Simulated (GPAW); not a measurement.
**1T-ZnCl2 monolayer in an electric field**

Aim: the dipole that a field along the normal induces in 1T-ZnCl2 monolayer.

Method: GPAW, PAW setups; layer in a repeated cell with vacuum, relaxation of atoms and in-plane cell, in the first sound run; inputs show where later runs differ, in GPAW 26.7.0.

## (1) The structure

The cell holds 3 atoms: 2 Cl and 1 Zn. Cell: a = 3.064 Å, b = 3.064 Å, c = 18.612 Å, α = 90.0°, β = 90.0°, γ = 120.0°. Vacuum lies along c.

Structure file:

```cif
data_structure
_symmetry_space_group_name_H-M 'P 1'
_symmetry_Int_Tables_number 1
_cell_length_a 3.0644
_cell_length_b 3.0644
_cell_length_c 18.6118
_cell_angle_alpha 90.000
_cell_angle_beta 90.000
_cell_angle_gamma 120.000
_cell_volume 151.36
loop_
_atom_site_label
_atom_site_type_symbol
_atom_site_fract_x
_atom_site_fract_y
_atom_site_fract_z
_atom_site_occupancy
Cl1 Cl 0.66667 0.33333 0.42983 1
Zn2 Zn 0.00000 0.00000 0.50000 1
Cl3 Cl 0.33333 0.66667 0.57017 1
```

## (2) Relaxation

The atoms are relaxed first, since the surface dipole, and with it the work function, follows the positions of the outer layers.

run.py reads:

```python
import json
import numpy as np
from ase import Atoms
from ase.filters import FrechetCellFilter
from ase.optimize import BFGS
from gpaw import GPAW, PW

slab = Atoms(
    ['Cl', 'Zn', 'Cl'],
    positions=[
        [1.53220, 0.88461, 8.00000],
        [0.00000, 0.00000, 9.30592],
        [-0.00000, 1.76923, 10.61184]],
    cell=[[3.06439, 0.0, 0.0], [-1.5322, 2.65384, 0.0], [0.0, 0.0, 18.6118]],
    pbc=[True, True, True])

slab.calc = GPAW(mode=PW(600), xc='PBE', kpts={'size': (12, 12, 1), 'gamma': True},
                 occupations={'name': 'fermi-dirac', 'width': 0.05}, nbands='160%',
                 convergence={'density': 1e-05}, maxiter=200,
                 symmetry={'tolerance': 1e-3}, txt='slab.txt')
result = {}
# The in-plane cell is free; stress needs a cell that repeats along all three vectors
path = []
opt = BFGS(FrechetCellFilter(slab, mask=[1, 1, 0, 0, 0, 1]), maxstep=0.2)
opt.attach(lambda: path.append((slab.get_potential_energy(), slab.positions.tolist(), slab.get_forces().tolist())))
result['relaxed'] = bool(opt.run(fmax=0.02, steps=45))
result['path'] = path
result['cell'] = slab.cell.tolist()
print('in-plane lattice', slab.cell.cellpar().round(4)[[0, 1, 5]])
energy = slab.get_potential_energy()
fermi = slab.calc.get_fermi_level()
v = slab.calc.get_electrostatic_potential().mean((0, 1)) - fermi
n = slab.calc.get_pseudo_density().mean((0, 1))
L = slab.cell[2, 2]
z = np.arange(len(v)) * L / len(v)
low, high = slab.positions[:, 2].min(), slab.positions[:, 2].max()
below, above = np.interp([low - 5.8, high + 5.8], z, v)
slopes = [np.interp(x, z, np.gradient(v, z)) for x in (low - 5.8, high + 5.8)]
eps = np.array([[slab.calc.get_eigenvalues(k, s) for k in range(len(slab.calc.get_ibz_k_points()))]
                for s in range(slab.calc.get_number_of_spins())]) - fermi
top, bottom = eps[eps < 0].max(), eps[eps > 0].min()
dipole = slab.get_dipole_moment()[2]
print(f'energy {energy:.4f} eV, Fermi level {fermi:.4f} eV, dipole {dipole:.5f} e A')
print(f'potential 5.8 A off the faces, from the Fermi level: lower {below:.4f} eV, upper {above:.4f} eV')
print(f'slope of the potential there: lower {slopes[0]:.5f}, upper {slopes[1]:.5f} eV/A')
print(f'nearest levels on the mesh: {top:.4f} and {bottom:.4f} eV')
print('magnetic moment', round(slab.get_magnetic_moment(), 3))
result.update(energy=energy, fermi=fermi, dipole=dipole, below=below, above=above, slopes=slopes, edges=[top, bottom],
              z=z.tolist(), v=v.tolist(), n=n.tolist(), positions=slab.positions.tolist(),
              forces=slab.get_forces(apply_constraint=False).tolist(), moments=slab.get_magnetic_moments().tolist())
json.dump(result, open('result.json', 'w'))
```

Command:

```console
> OMP_NUM_THREADS=1 OPENBLAS_NUM_THREADS=1 python run.py
```

What it wrote:

```text
Step          Energy          fmax
BFGS:    0       -5.813432        4.939545
BFGS:    1       -6.760038        3.530320
BFGS:    2       -7.746431        1.404150
BFGS:    3       -7.898936        0.704888
BFGS:    4       -7.940883        0.604918
BFGS:    5       -7.966871        0.663877
BFGS:    6       -8.009486        0.615923
BFGS:    7       -8.050920        0.402381
BFGS:    8       -8.072007        0.129234
BFGS:    9       -8.074657        0.032432
BFGS:   10       -8.074658        0.004502
in-plane lattice [  3.5963   3.5963 120.0001]
energy -8.0747 eV, Fermi level -2.6784 eV, dipole 0.00035 e A
potential 5.8 A off the faces, from the Fermi level: lower 5.5261 eV, upper 5.5247 eV
slope of the potential there: lower 0.00032, upper 0.00032 eV/A
nearest levels on the mesh: -2.3556 and 2.1287 eV
magnetic moment 0.0
```

Run time: 14 min. Hardware: 1 thread of Arm Neoverse N1, shared host; peak memory 0.37 GiB.

Numbers from this step:

```
dipole along the normal                    : 3.49e-4 e·Å
levels nearest the Fermi level on the mesh : -2.356, 2.129 eV from the Fermi level
```

Table of electrostatic potential energy of an electron (without an applied field's), less the Fermi level, planar mean by z:

```csv
z (Å),"electrostatic potential energy of an electron (without an applied field's), less the Fermi level, planar mean (eV)"
0.0,5.53
0.5,5.53
1.0,5.53
1.5,5.53
2.0,5.53
2.5,5.53
3.0,5.53
3.5,5.53
4.0,5.53
4.5,5.53
5.0,5.52
5.5,5.52
6.0,5.47
6.5,5.21
7.0,3.79
7.5,-3.28
8.0,-13.8
8.5,-4.18
9.0,-6.08
9.5,-7.22
10.0,-3.50
10.5,-12.0
11.0,-6.51
11.5,2.98
12.0,5.06
12.5,5.44
13.0,5.51
13.5,5.52
14.0,5.52
14.5,5.52
15.0,5.52
15.5,5.52
16.0,5.52
16.5,5.52
17.0,5.52
17.5,5.53
18.0,5.53
18.5,5.53
```

Table of pseudo valence density, planar mean by z:

z (Å), pseudo valence density, planar mean (e/Å³) and a bar:
```
      5.0       0.00 
      5.5       0.00 
      6.0       0.00 
      6.5       0.02 #
      7.0       0.11 ###
      7.5       0.36 ##########
      8.0       0.42 ############
      8.5       0.42 ############
      9.0       0.80 #######################
      9.5       1.07 ##############################
     10.0       0.39 ###########
     10.5       0.44 ############
     11.0       0.41 ###########
     11.5       0.16 ####
     12.0       0.03 #
     12.5       0.01 
     13.0       0.00 
     13.5       0.00 
     14.0       0.00
```

The relaxation lowered the energy of the cell by 2.26 eV (energies extrapolated to zero smearing; the optimiser's log prints free energies). The largest force left on a free atom is 0.0045 eV/Å.

## (3) Plane waves, PBE

With the geometry fixed, the planar mean of the potential gives the vacuum level on each side.

This step: GPAW, PAW setups; slab in vacuum (GPAW 26.7.0).

The cell differs from the one that the last finished run ended in (c 18.612 → 18.736 Å).

run.py: that of step 2 with these lines changed.

```diff
@@ -3,4 +3,2 @@
 from ase import Atoms
-from ase.filters import FrechetCellFilter
-from ase.optimize import BFGS
 from gpaw import GPAW, PW
@@ -10,21 +8,14 @@
     positions=[
-        [1.53220, 0.88461, 8.00000],
-        [0.00000, 0.00000, 9.30592],
-        [-0.00000, 1.76923, 10.61184]],
-    cell=[[3.06439, 0.0, 0.0], [-1.5322, 2.65384, 0.0], [0.0, 0.0, 18.6118]],
-    pbc=[True, True, True])
+        [1.79814, 1.03815, 8.00000],
+        [0.00000, -0.00000, 9.36785],
+        [0.00000, 2.07631, 10.73570]],
+    cell=[[3.59627, 0.0, 0.0], [-1.79814, 3.11446, 0.0], [0.0, 0.0, 18.7357]],
+    pbc=[True, True, False])
 
-slab.calc = GPAW(mode=PW(600), xc='PBE', kpts={'size': (12, 12, 1), 'gamma': True},
+slab.calc = GPAW(mode=PW(400), xc='PBE', kpts={'size': (12, 12, 1), 'gamma': True},
                  occupations={'name': 'fermi-dirac', 'width': 0.05}, nbands='160%',
                  convergence={'density': 1e-05}, maxiter=200,
+                 poissonsolver={'dipolelayer': 'xy'},
                  symmetry={'tolerance': 1e-3}, txt='slab.txt')
 result = {}
-# The in-plane cell is free; stress needs a cell that repeats along all three vectors
-path = []
-opt = BFGS(FrechetCellFilter(slab, mask=[1, 1, 0, 0, 0, 1]), maxstep=0.2)
-opt.attach(lambda: path.append((slab.get_potential_energy(), slab.positions.tolist(), slab.get_forces().tolist())))
-result['relaxed'] = bool(opt.run(fmax=0.02, steps=45))
-result['path'] = path
-result['cell'] = slab.cell.tolist()
-print('in-plane lattice', slab.cell.cellpar().round(4)[[0, 1, 5]])
 energy = slab.get_potential_energy()
```

What it wrote:

```text
energy -7.9724 eV, Fermi level -2.4336 eV, dipole -0.00002 e A
potential 5.8 A off the faces, from the Fermi level: lower 5.2623 eV, upper 5.2623 eV
slope of the potential there: lower -0.00003, upper 0.00003 eV/A
nearest levels on the mesh: -2.6189 and 1.8637 eV
magnetic moment 0.0
```

Elapsed: 51 s, on 1 thread; peak memory 0.2 GiB.

Numbers from this step:

```yaml
dipole_along_the_normal: -1.81e-5 e·Å
levels_nearest_the_fermi_level_on_the_mesh: -2.619, 1.864 eV from the Fermi level
upper_work_function: 5.262 eV
lower_work_function: 5.262 eV
upper_ionisation_energy: 7.881 eV
```

Table of electrostatic potential energy of an electron (without an applied field's), less the Fermi level, planar mean by z:

```csv
z (Å),"electrostatic potential energy of an electron (without an applied field's), less the Fermi level, planar mean (eV)"
0,5.26
1,5.26
2,5.26
3,5.26
4,5.26
5,5.26
6,5.21
7,3.85
8,-14.2
9,-5.67
10,-3.76
11,-8.69
12,4.69
13,5.24
14,5.26
15,5.26
16,5.26
17,5.26
18,5.26
```

Table of pseudo valence density, planar mean by z:

z (Å), pseudo valence density, planar mean (e/Å³) and a bar:
```
        5       0.00 
        6       0.00 
        7       0.09 ####
        8       0.41 ##################
        9       0.68 ##############################
       10       0.39 #################
       11       0.41 ##################
       12       0.04 ##
       13       0.00 
       14       0.00
```

The layer is gapped, so the Fermi level lies somewhere inside the gap, set by smearing and numerics, and these work functions are no property of the material; the band edges below the vacuum level are. The potential is flat to 2.8e-5 eV/Å where it is read, so the vacuum is wide enough.

## (4) Field on

A uniform field along the normal polarises the slab; the atoms stay fixed, so this is the electronic response alone.

run.py: that of step 3 with these lines changed.

```diff
@@ -4,2 +4,3 @@
 from gpaw import GPAW, PW
+from gpaw.external import ConstantElectricField
 
@@ -18,2 +19,3 @@
                  poissonsolver={'dipolelayer': 'xy'},
+                 external=ConstantElectricField(-0.2, [0, 0, 1]),
                  symmetry={'tolerance': 1e-3}, txt='slab.txt')
```

What it wrote:

```text
energy -7.9773 eV, Fermi level -2.5334 eV, dipole -0.04908 e A
potential 5.8 A off the faces, from the Fermi level: lower 4.9660 eV, upper 5.7593 eV
slope of the potential there: lower -0.00009, upper -0.00001 eV/A
nearest levels on the mesh: -2.5162 and 1.9586 eV
magnetic moment 0.0
```

The job ended after 3.2 min (1 thread; peak memory 0.34 GiB).

This step gave:

```yaml
dipole_along_the_normal: -0.04908 e·Å
levels_nearest_the_fermi_level_on_the_mesh: -2.516, 1.959 eV from the Fermi level
potential_below_the_slab_the_applied_field_s_own_ramp_left_out: 4.966 eV from the Fermi level
potential_above_the_slab_the_applied_field_s_own_ramp_left_out: 5.759 eV from the Fermi level
```

The electrostatic potential energy of an electron (without an applied field's), less the Fermi level, planar mean by z:

```csv
z (Å),"electrostatic potential energy of an electron (without an applied field's), less the Fermi level, planar mean (eV)"
0,5.36
1,4.97
2,4.97
3,4.97
4,4.97
5,4.96
6,4.92
7,3.59
8,-14.3
9,-5.63
10,-3.57
11,-8.32
12,5.16
13,5.74
14,5.76
15,5.76
16,5.76
17,5.76
18,5.76
```

Force by atom:

```csv
atom,x (eV/Å),y (eV/Å),z (eV/Å),size
Cl1,0.0000,0.0000,0.0426,0.0426
Zn2,0.0000,0.0000,-0.0974,0.0974
Cl3,0.0000,0.0000,0.0549,0.0549
```

The dipole is now -0.0491 e Å, against -1.8e-5 in the run without a field.

## (5) In a field

run.py: that of step 4 with these lines changed.

```diff
@@ -19,3 +19,3 @@
                  poissonsolver={'dipolelayer': 'xy'},
-                 external=ConstantElectricField(-0.2, [0, 0, 1]),
+                 external=ConstantElectricField(-0.1, [0, 0, 1]),
                  symmetry={'tolerance': 1e-3}, txt='slab.txt')
```

What it wrote:

```text
energy -7.9737 eV, Fermi level -2.5531 eV, dipole -0.02454 e A
potential 5.8 A off the faces, from the Fermi level: lower 5.1837 eV, upper 5.5803 eV
slope of the potential there: lower -0.00006, upper 0.00001 eV/A
nearest levels on the mesh: -2.4988 and 1.9819 eV
magnetic moment 0.0
```

Run time: 3 min. Hardware: 1 thread; peak memory 0.34 GiB.

Numbers from this step:

```
dipole along the normal                                         : -0.02454 e·Å
levels nearest the Fermi level on the mesh                      : -2.499, 1.982 eV from the Fermi level
potential below the slab, the applied field's own ramp left out : 5.184 eV from the Fermi level
potential above the slab, the applied field's own ramp left out : 5.580 eV from the Fermi level
```

Table of electrostatic potential energy of an electron (without an applied field's), less the Fermi level, planar mean by z:

z (Å), electrostatic potential energy of an electron (without an applied field's), less the Fermi level, planar mean (eV) and a bar from the least value:
```
      0.0        5.4 ##############################
      0.5        5.2 #############################
      1.0        5.2 #############################
      1.5        5.2 #############################
      2.0        5.2 #############################
      2.5        5.2 #############################
      3.0        5.2 #############################
      3.5        5.2 #############################
      4.0        5.2 #############################
      4.5        5.2 #############################
      5.0        5.2 #############################
      5.5        5.2 #############################
      6.0        5.1 #############################
      6.5        4.9 #############################
      7.0        3.8 ###########################
      7.5       -2.1 ##################
      8.0      -14.2 
      8.5       -5.1 ##############
      9.0       -5.6 #############
      9.5       -7.8 ##########
     10.0       -3.6 ################
     10.5      -10.6 #####
     11.0       -8.4 #########
     11.5        2.4 #########################
     12.0        5.0 #############################
     12.5        5.5 ##############################
     13.0        5.6 ##############################
     13.5        5.6 ##############################
     14.0        5.6 ##############################
     14.5        5.6 ##############################
     15.0        5.6 ##############################
     15.5        5.6 ##############################
     16.0        5.6 ##############################
     16.5        5.6 ##############################
     17.0        5.6 ##############################
     17.5        5.6 ##############################
     18.0        5.6 ##############################
     18.5        5.5 ##############################
```

The dipole is now -0.0245 e Å, against -1.8e-5 in the run without a field.

## (6) Field on

run.py: that of step 5 with these lines changed.

```diff
@@ -19,3 +19,3 @@
                  poissonsolver={'dipolelayer': 'xy'},
-                 external=ConstantElectricField(-0.1, [0, 0, 1]),
+                 external=ConstantElectricField(-0.05, [0, 0, 1]),
                  symmetry={'tolerance': 1e-3}, txt='slab.txt')
```

What it wrote:

```text
energy -7.9727 eV, Fermi level -2.5586 eV, dipole -0.01227 e A
potential 5.8 A off the faces, from the Fermi level: lower 5.2882 eV, upper 5.4865 eV
slope of the potential there: lower -0.00005, upper 0.00002 eV/A
nearest levels on the mesh: -2.4939 and 1.9882 eV
magnetic moment 0.0
```

Elapsed: 3 min, on 1 thread; peak memory 0.34 GiB.

## (7) In a field

run.py: that of step 6 with these lines changed.

```diff
@@ -19,3 +19,3 @@
                  poissonsolver={'dipolelayer': 'xy'},
-                 external=ConstantElectricField(-0.05, [0, 0, 1]),
+                 external=ConstantElectricField(0.05, [0, 0, 1]),
                  symmetry={'tolerance': 1e-3}, txt='slab.txt')
```

What it wrote:

```text
energy -7.9727 eV, Fermi level -2.5585 eV, dipole 0.01227 e A
potential 5.8 A off the faces, from the Fermi level: lower 5.4864 eV, upper 5.2881 eV
slope of the potential there: lower -0.00002, upper 0.00005 eV/A
nearest levels on the mesh: -2.4940 and 1.9881 eV
magnetic moment 0.0
```

It took 3 min on 1 thread; peak memory 0.34 GiB.

The electrostatic potential energy of an electron (without an applied field's), less the Fermi level, planar mean by z:

```csv
z (Å),"electrostatic potential energy of an electron (without an applied field's), less the Fermi level, planar mean (eV)"
0.0,5.39
0.5,5.49
1.0,5.49
1.5,5.49
2.0,5.49
2.5,5.49
3.0,5.49
3.5,5.49
4.0,5.49
4.5,5.49
5.0,5.48
5.5,5.48
6.0,5.44
6.5,5.22
7.0,4.06
7.5,-1.85
8.0,-14.0
8.5,-5.03
9.0,-5.53
9.5,-7.84
10.0,-3.66
10.5,-10.7
11.0,-8.63
11.5,2.16
12.0,4.72
12.5,5.18
13.0,5.27
13.5,5.28
14.0,5.29
14.5,5.29
15.0,5.29
15.5,5.29
16.0,5.29
16.5,5.29
17.0,5.29
17.5,5.29
18.0,5.29
18.5,5.32
```

(Continued in part 2 of 2.)

[Logs are printed without paths, hosts, clocks, repeated set-up lines and the standing remarks that a program may print on its own settings, such as how far it seeks lower states.]

[Hosts, paths, dates, database ids (printed as entryN), source tags and the programs' standing remarks are cut or masked in the printed files.]
